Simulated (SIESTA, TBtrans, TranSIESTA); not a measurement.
# 11 atomic layers of GaSb(001), Sb-terminated, between W(100) leads (relaxed at zero bias, lead layers held): electron transport

Aim: how much does the transmission of 11 atomic layers of GaSb(001), Sb-terminated, between W(100) leads (relaxed at zero bias, lead layers held) hang on the level of theory, and what does each level cost? The current runs along the third cell vector; the first and last atoms are layers of the leads.

Calculated with SIESTA 5.4.2, TranSIESTA 5.4.2 and TBtrans 5.4.2; PBE, numerical atomic orbitals (DZP), PseudoDojo norm-conserving files converted to PSML; other levels are named step by step, in the first sound run; inputs show where later runs differ.

**1. Starting point**

The cell holds 37 atoms: 26 W, 6 Sb and 5 Ga. Its edges and angles: a = 4.497 Å, b = 4.497 Å, c = 38.554 Å, α = 90.0°, β = 90.0°, γ = 90.0°. Regions: left electrode layer, 8 atoms (8 W); scattering region, 21 atoms (10 W, 6 Sb and 5 Ga); right electrode layer, 8 atoms (8 W). The structure's axis is c.

**2. Relaxation with the leads held**

The cell was put together by a script, and a conductance hangs on how the channel binds, so the channel relaxes first, in a cell of fixed length. The input lists the atoms that are held; the electrode layers are among them, since they must match the electrode run.

The input, RELAX.fdf:

```
SystemLabel RELAX
NumberOfAtoms 37
NumberOfSpecies 3
%block ChemicalSpeciesLabel
  1 74 W
  2 51 Sb
  3 31 Ga
%endblock ChemicalSpeciesLabel
LatticeConstant 1.0 Ang
%block LatticeVectors
  4.497199 0.000000 0.000000
  0.000000 4.497199 0.000000
  0.000000 0.000000 38.553821
%endblock LatticeVectors
AtomicCoordinatesFormat Ang
%block AtomicCoordinatesAndAtomicSpecies
  0.000000 0.000000 0.795000 1
  2.248600 2.248600 0.795000 1
  2.248600 0.000000 2.385000 1
  0.000000 2.248600 2.385000 1
  0.000000 0.000000 3.975000 1
  2.248600 2.248600 3.975000 1
  2.248600 0.000000 5.565000 1
  0.000000 2.248600 5.565000 1
  0.000000 0.000000 7.155000 1
  2.248600 2.248600 7.155000 1
  2.248600 0.000000 8.745000 1
  0.000000 2.248600 8.745000 1
  0.000000 0.000000 10.864410 2
  2.248600 0.000000 12.387910 3
  2.248600 2.248600 13.911410 2
  0.000000 2.248600 15.434910 3
  0.000000 0.000000 16.958410 2
  2.248600 0.000000 18.481910 3
  2.248600 2.248600 20.005410 2
  0.000000 2.248600 21.528910 3
  0.000000 0.000000 23.052410 2
  2.248600 0.000000 24.575910 3
  2.248600 2.248600 26.099410 2
  2.248600 0.000000 28.218821 1
  0.000000 2.248600 28.218821 1
  0.000000 0.000000 29.808821 1
  2.248600 2.248600 29.808821 1
  2.248600 0.000000 31.398821 1
  0.000000 2.248600 31.398821 1
  0.000000 0.000000 32.988821 1
  2.248600 2.248600 32.988821 1
  2.248600 0.000000 34.578821 1
  0.000000 2.248600 34.578821 1
  0.000000 0.000000 36.168821 1
  2.248600 2.248600 36.168821 1
  2.248600 0.000000 37.758821 1
  0.000000 2.248600 37.758821 1
%endblock AtomicCoordinatesAndAtomicSpecies
XC.Functional GGA
XC.Authors PBE
PAO.BasisSize DZP
PAO.EnergyShift 0.01 Ry
PAO.SplitNorm 0.15
Mesh.Cutoff 250 Ry
ElectronicTemperature 800 K
Spin non-polarized
MaxSCFIterations 70
SCF.MustConverge true
SCF.DM.Tolerance 0.001
SCF.H.Tolerance 0.01 eV
SCF.Mixer.Method Pulay
SCF.Mixer.Weight 0.05
SCF.Mixer.History 10
WriteMullikenPop 1
%block kgrid.MonkhorstPack
  4 0 0 0.0
  0 4 0 0.0
  0 0 1 0.0
%endblock kgrid.MonkhorstPack
Diag.ParallelOverK true
MD.TypeOfRun Broyden
MD.Steps 16
MD.MaxForceTol 0.08 eV/Ang
MD.MaxDispl 0.15 Ang
Geometry.Must.Converge false
WriteForces true
WriteMDXmol true
%block Geometry.Constraints
  atom [1 -- 8]
  atom [30 -- 37]
%endblock Geometry.Constraints
```

Launch:

```
OMP_NUM_THREADS=1 mpirun -n 4 siesta RELAX.fdf > relax.out
```

The log of the run:

```text
[set-up: chosen lines alone; mixer, timer, moment and ruler lines and repeats of a warning are left out throughout]
                           *  WELCOME TO SIESTA  *
reinit: Reading from file RELAX.fdf
reinit: System Label: RELAX
Semicore shell(s) with  8 electrons included in the valence for W
Semicore shell(s) with 10 electrons included in the valence for Sb
Semicore shell(s) with 10 electrons included in the valence for Ga
%block PAO.Basis                 # Define Basis set
# WARNING: This information might be incomplete!
W                     5                    # Species label, number of l-shells
 n=5   0   1                         # n, l, Nzeta
   2.777
   1.000
 n=6   0   2                         # n, l, Nzeta
   6.681      4.937
   1.000      1.000
 n=5   1   1                         # n, l, Nzeta
   3.293
   1.000
 n=6   1   1                         # n, l, Nzeta
   6.681
   1.000
 n=5   2   2                         # n, l, Nzeta
   5.647      3.913
   1.000      1.000
Sb                    4                    # Species label, number of l-shells
 n=5   0   2                         # n, l, Nzeta
   5.307      3.824
   1.000      1.000
 n=5   1   2                         # n, l, Nzeta
   6.817      4.987
   1.000      1.000
 n=4   2   1                         # n, l, Nzeta
   3.101
   1.000
 n=5   2   1                         # n, l, Nzeta
   6.817
   1.000
Ga                    4                    # Species label, number of l-shells
 n=4   0   2                         # n, l, Nzeta
   5.761      4.135
   1.000      1.000
 n=4   1   2                         # n, l, Nzeta
   7.969      5.866
   1.000      1.000
 n=3   2   1                         # n, l, Nzeta
   3.094
   1.000
 n=4   2   1                         # n, l, Nzeta
   7.969
   1.000
%endblock PAO.Basis
siesta: System type = bulk
initatomlists: Number of atoms, orbitals, and projectors:     37   692  1030
redata: Spin configuration                          = none
redata: Mesh Cutoff                                 =   250.0000 Ry
redata: Max. number of SCF Iter                     =       70
Total number of electrons:   519.000000
siesta: k-grid: Number of k-points = 11
  [ 1 -- 8 ]
  [ 30 -- 37 ]
                        Begin Broyden opt. move =      0
Attempting to read DM from file... Failed...
InitMesh: MESH = 48 x 48 x 384 = 884736
InitMesh: Mesh cutoff (required, used) =   250.000   274.176 Ry
[...]
iscf     Eharris(eV)        E_KS(eV)     FreeEng(eV)     dDmax    Ef(eV) dHmax(eV)
   scf:    1   -78356.683268   -78716.147830   -78716.433826  1.064983 -2.388586 74.187399
   scf:    2   -56808.032330   -72126.488758   -72126.939033  0.996266 -3.274120523.867075
   scf:    3   -77690.858585   -78816.812291   -78817.052559  1.032675 -2.658956 52.010408
   scf:    4   -78879.656271   -78856.161321   -78856.463906  0.066889 -2.642622 26.878041
   scf:    5   -78877.807634   -78870.895888   -78871.225288  0.058086 -2.771238  7.675255
   scf:    6   -78878.708010   -78876.179905   -78876.502744  0.102176 -3.016817  6.992693
   scf:    7   -78876.812833   -78876.818728   -78877.141604  0.016172 -3.038926  5.796505
   scf:    8   -78874.101119   -78877.528506   -78877.866718  0.145972 -3.239994 11.705574
   scf:    9   -78866.353806   -78878.224155   -78878.526431  0.058671 -3.377736  7.260377
   scf:   10   -78867.106052   -78878.778890   -78879.134501  0.094420 -3.253549  7.098910
   scf:   11   -78882.073956   -78880.782602   -78881.118608  0.025408 -3.308283  5.077169
   scf:   12   -78881.830742   -78881.715748   -78882.043736  0.018335 -3.327859  0.561417
[... 124 or more further cycles, with the geometry moves between them ...]
   scf:    4   -78875.402287   -78879.794772   -78880.050505  0.036923 -3.314482 10.990445
   scf:    5   -78882.804232   -78882.199396   -78882.448999  0.018775 -3.312791  5.020672
   scf:    6   -78882.841799   -78882.558846   -78882.805745  0.003693 -3.320951  3.244314
   scf:    7   -78882.930898   -78882.791168   -78883.035142  0.003065 -3.330612  1.506812
   scf:    8   -78882.692907   -78882.816842   -78883.057445  0.004199 -3.343924  1.069596
   scf:    9   -78882.837551   -78882.843491   -78883.085858  0.002077 -3.337792  0.150244
   scf:   10   -78882.840418   -78882.842211   -78883.084883  0.000340 -3.336803  0.266829
   scf:   11   -78882.843330   -78882.843848   -78883.086027  0.000611 -3.338642  0.080271
   scf:   12   -78882.843852   -78882.843880   -78883.086163  0.000131 -3.338283  0.031152
   scf:   13   -78882.843571   -78882.843771   -78883.086163  0.000217 -3.337884  0.043662
   scf:   14   -78882.843801   -78882.843899   -78883.086087  0.000200 -3.338629  0.065288
   scf:   15   -78882.843734   -78882.843871   -78883.086191  0.000175 -3.338162  0.006419
SCF Convergence by DM+H criterion
max |DM_out - DM_in|         :     0.0001752118
max |H_out - H_in|      (eV) :     0.0064187831
SCF cycle converged after 15 iterations
[...]
siesta: E_KS(eV) =           -78882.8439
[...]
Max    0.076394    constrained
[...]
outcoor: Relaxed atomic coordinates (Ang):
[...]
siesta: Final energy (eV):
siesta:  Band Struct. =  -14768.395326
siesta:       Kinetic =   31522.805807
siesta:       Hartree =  115852.332827
siesta:         Edftu =       0.000000
siesta:       Eso     =       0.000000
siesta:    Ext. field =       0.000000
siesta:         Exch. =  -17112.674031
siesta:         Corr. =   -1152.049846
siesta:     Bulk bias =       0.000000
siesta:   Exch.-corr. =  -18264.723877
siesta:  Ion-electron = -265848.325445
siesta:       Ion-ion =   57855.066816
siesta:       Ekinion =       0.000000
siesta: D3 dispersion =       0.000000
siesta:         Total =  -78882.843871
siesta:         Fermi =      -3.338162
[...]
WARNING: BASIS_ENTHALPY and BASIS_HARRIS_ENTHALPY files are deprecated. They will be removed in future releases.
[...]
Job completed
Job completed
```

It took 20 min on 4 MPI ranks of Arm Neoverse V1, shared host; peak memory 1.8 GiB.

Step by step:

```csv
step,energy less that of the first step (eV)
1,0.0000
2,-0.2671
3,-0.7548
4,-0.9213
5,-0.9717
6,-0.9964
7,-1.0597
8,-1.0517
9,-1.0832
10,-1.0939
11,-1.1001
```

The atoms that moved most (Å):

```csv
atom,dx,dy,dz,length
Sb13,0.000,0.000,-0.414,0.414
Sb23,0.000,0.000,0.406,0.406
Ga14,0.000,0.000,-0.132,0.132
Ga22,0.000,0.000,0.123,0.123
Sb15,0.000,0.000,-0.092,0.092
Sb21,0.000,0.000,0.087,0.087
W12,0.000,0.000,-0.073,0.073
W25,0.000,0.000,0.067,0.067
```

Final coordinates:

```xyz
37
Lattice="4.4972 0.0000 0.0000 0.0000 4.4972 0.0000 0.0000 0.0000 38.5538" Properties=species:S:1:pos:R:3 pbc="T T T"
W     0.0000    0.0000    0.7950
W     2.2486    2.2486    0.7950
W     2.2486    0.0000    2.3850
W     0.0000    2.2486    2.3850
W     0.0000    0.0000    3.9750
W     2.2486    2.2486    3.9750
W     2.2486    0.0000    5.5650
W     0.0000    2.2486    5.5650
W     0.0000    0.0000    7.1409
W     2.2486    2.2486    7.1962
W     2.2486    0.0000    8.6807
W     0.0000    2.2486    8.6724
Sb    0.0000    0.0000   10.4502
Ga    2.2486    0.0000   12.2559
Sb    2.2486    2.2486   13.8197
Ga    0.0000    2.2486   15.4046
Sb    0.0000    0.0000   16.9503
Ga    2.2486    0.0000   18.4813
Sb    2.2486    2.2486   20.0128
Ga    0.0000    2.2486   21.5571
Sb    0.0000    0.0000   23.1398
Ga    2.2486    0.0000   24.6988
Sb    2.2486    2.2486   26.5056
W     2.2486    0.0000   28.2791
W     0.0000    2.2486   28.2857
W     0.0000    0.0000   29.7641
W     2.2486    2.2486   29.8190
W     2.2486    0.0000   31.3968
W     0.0000    2.2486   31.3942
W     0.0000    0.0000   32.9888
W     2.2486    2.2486   32.9888
W     2.2486    0.0000   34.5788
W     0.0000    2.2486   34.5788
W     0.0000    0.0000   36.1688
W     2.2486    2.2486   36.1688
W     2.2486    0.0000   37.7588
W     0.0000    2.2486   37.7588
```

Numbers from this step:

```yaml
free_energy: -78883.0862 eV
fermi_energy: -3.338 eV
orbitals: 692
largest_force_component_on_a_free_atom: 0.07639 eV/Å
geometry_steps: 12
```

The path lists 11 of the run's 12 geometries; the energy of the last one is missing from the table. From the first geometry to the last the energy changes by -1.11 eV.

**3. Bulk run of the lead**

This step: PBE, numerical atomic orbitals (DZP), PseudoDojo norm-conserving files converted to PSML; periodic bulk run (SIESTA 5.4.2).

System of this step: principal layer of the lead. It takes space group Im-3m (No. 229, cubic). Conventional cell: a = 3.180 Å, b = 3.180 Å, c = 3.180 Å, α = 90.00°, β = 90.00°, γ = 90.00°. Nearest to W lie 8 W at 2.75 Å.

The half-infinite leads enter through self-energies, which come from the Hamiltonian of one bulk principal layer. This run also gives the lead's Fermi level, to which the junction is matched.

The input, ELEC.fdf:

```
SystemLabel ELEC
NumberOfAtoms 8
NumberOfSpecies 3
%block ChemicalSpeciesLabel
  1 74 W
  2 51 Sb
  3 31 Ga
%endblock ChemicalSpeciesLabel
LatticeConstant 1.0 Ang
%block LatticeVectors
  4.497199 0.000000 0.000000
  0.000000 4.497199 0.000000
  0.000000 0.000000 6.360000
%endblock LatticeVectors
AtomicCoordinatesFormat Ang
%block AtomicCoordinatesAndAtomicSpecies
  0.000000 0.000000 0.795000 1
  2.248600 2.248600 0.795000 1
  2.248600 0.000000 2.385000 1
  0.000000 2.248600 2.385000 1
  0.000000 0.000000 3.975000 1
  2.248600 2.248600 3.975000 1
  2.248600 0.000000 5.565000 1
  0.000000 2.248600 5.565000 1
%endblock AtomicCoordinatesAndAtomicSpecies
XC.Functional GGA
XC.Authors PBE
PAO.BasisSize DZP
PAO.EnergyShift 0.01 Ry
PAO.SplitNorm 0.15
Mesh.Cutoff 300 Ry
ElectronicTemperature 300 K
Spin non-polarized
MaxSCFIterations 200
SCF.MustConverge true
SCF.DM.Tolerance 0.0001
SCF.H.Tolerance 0.001 eV
SCF.Mixer.Method Pulay
SCF.Mixer.Weight 0.05
SCF.Mixer.History 10
WriteMullikenPop 1
%block kgrid.MonkhorstPack
  6 0 0 0.0
  0 6 0 0.0
  0 0 16 0.0
%endblock kgrid.MonkhorstPack
Diag.ParallelOverK true
TS.HS.Save true
TS.DE.Save true
```

Launch:

```
OMP_NUM_THREADS=1 mpirun -n 4 siesta ELEC.fdf > dzp.lead.out
```

The log of the run:

```text
[set-up: chosen lines alone; mixer, timer, moment and ruler lines and repeats of a warning are left out throughout]
                           *  WELCOME TO SIESTA  *
reinit: Reading from file ELEC.fdf
reinit: System Label: ELEC
Semicore shell(s) with  8 electrons included in the valence for W
Semicore shell(s) with 10 electrons included in the valence for Sb
Semicore shell(s) with 10 electrons included in the valence for Ga
%block PAO.Basis                 # Define Basis set
# WARNING: This information might be incomplete!
W                     5                    # Species label, number of l-shells
 n=5   0   1                         # n, l, Nzeta
   2.777
   1.000
 n=6   0   2                         # n, l, Nzeta
   6.681      4.937
   1.000      1.000
 n=5   1   1                         # n, l, Nzeta
   3.293
   1.000
 n=6   1   1                         # n, l, Nzeta
   6.681
   1.000
 n=5   2   2                         # n, l, Nzeta
   5.647      3.913
   1.000      1.000
Sb                    4                    # Species label, number of l-shells
 n=5   0   2                         # n, l, Nzeta
   5.307      3.824
   1.000      1.000
 n=5   1   2                         # n, l, Nzeta
   6.817      4.987
   1.000      1.000
 n=4   2   1                         # n, l, Nzeta
   3.101
   1.000
 n=5   2   1                         # n, l, Nzeta
   6.817
   1.000
Ga                    4                    # Species label, number of l-shells
 n=4   0   2                         # n, l, Nzeta
   5.761      4.135
   1.000      1.000
 n=4   1   2                         # n, l, Nzeta
   7.969      5.866
   1.000      1.000
 n=3   2   1                         # n, l, Nzeta
   3.094
   1.000
 n=4   2   1                         # n, l, Nzeta
   7.969
   1.000
%endblock PAO.Basis
siesta: System type = bulk
initatomlists: Number of atoms, orbitals, and projectors:      8   152   256
redata: Spin configuration                          = none
redata: Mesh Cutoff                                 =   300.0000 Ry
redata: Max. number of SCF Iter                     =      200
Total number of electrons:   112.000000
siesta: k-grid: Number of k-points = 312
Attempting to read DM from file... Failed...
InitMesh: MESH = 48 x 48 x 72 = 165888
InitMesh: Mesh cutoff (required, used) =   300.000   314.848 Ry
[...]
iscf     Eharris(eV)        E_KS(eV)     FreeEng(eV)     dDmax    Ef(eV) dHmax(eV)
   scf:    1   -16476.007935   -16500.896190   -16500.900417  1.044238 -1.955937  5.315237
   scf:    2   -16502.315312   -16501.611034   -16501.615949  0.023557 -2.026431  4.903682
   scf:    3   -16508.234701   -16505.693063   -16505.698401  0.251295 -2.965513  0.025599
   scf:    4   -16505.693938   -16505.694057   -16505.699251  0.006399 -2.942671  0.096520
   scf:    5   -16505.695919   -16505.695063   -16505.700224  0.009257 -2.963990  0.009950
   scf:    6   -16505.695061   -16505.695062   -16505.700224  0.000090 -2.963917  0.010441
   scf:    7   -16505.695079   -16505.695072   -16505.700236  0.000881 -2.967606  0.000272
   scf:    8   -16505.695072   -16505.695072   -16505.700236  0.000012 -2.967636  0.000286
SCF Convergence by DM+H criterion
max |DM_out - DM_in|         :     0.0000118398
max |H_out - H_in|      (eV) :     0.0002859926
SCF cycle converged after 8 iterations
[...]
siesta: E_KS(eV) =           -16505.6951
[...]
Max    0.000010    constrained
[...]
siesta: Final energy (eV):
siesta:  Band Struct. =   -3528.795237
siesta:       Kinetic =    4407.128239
siesta:       Hartree =    1755.997812
siesta:         Edftu =       0.000000
siesta:       Eso     =       0.000000
siesta:    Ext. field =       0.000000
siesta:         Exch. =   -3359.630577
siesta:         Corr. =    -244.122863
siesta:     Bulk bias =       0.000000
siesta:   Exch.-corr. =   -3603.753441
siesta:  Ion-electron =   -8968.700015
siesta:       Ion-ion =  -10096.367668
siesta:       Ekinion =       0.000000
siesta: D3 dispersion =       0.000000
siesta:         Total =  -16505.695072
siesta:         Fermi =      -2.967636
[...]
WARNING: BASIS_ENTHALPY and BASIS_HARRIS_ENTHALPY files are deprecated. They will be removed in future releases.
[...]
Mulliken Atomic Populations:
Atom #   charge [q] valence [e]  Species
     1    -0.000000   14.000000  W
     2     0.000001   13.999999  W
     3    -0.000000   14.000000  W
     4    -0.000000   14.000000  W
     5    -0.000000   14.000000  W
     6     0.000001   13.999999  W
     7    -0.000000   14.000000  W
     8    -0.000000   14.000000  W
--------------------
 Total     0.000000
[...]
Job completed
Job completed
```

Run time: 26 s. Hardware: 4 MPI ranks; peak memory 0.88 GiB.

This step gave:

| Property | Result |
| --- | --- |
| free energy | -16505.7002 eV |
| Fermi energy | -2.968 eV |
| orbitals | 152 |
| largest coupling past the next principal layer | 0 eV |

SIESTA lists orbital radii in bohr. The longest on the lead's atoms, 6.68 bohr, is 3.54 Å, so two such orbitals overlap up to 7.07 Å; the nearest atoms of layers two apart are 8.26 Å apart. The projectors of the pseudopotentials let the Hamiltonian reach a little farther than the overlap.

The open system couples each principal layer to its neighbours alone. The stored Hamiltonian has no element past the next layer.

[end of part 1 of 4]

[Logs are printed without paths, hosts, clocks, repeated set-up lines and the standing remarks that a program may print on its own settings, such as how far it seeks lower states.]

[Hosts, paths, dates, database ids (printed as entryN), source tags and the programs' standing remarks are cut or masked in the printed files.]

[The hand estimate by Mott's formula is printed only where it lies within 25 % of the full integral.]
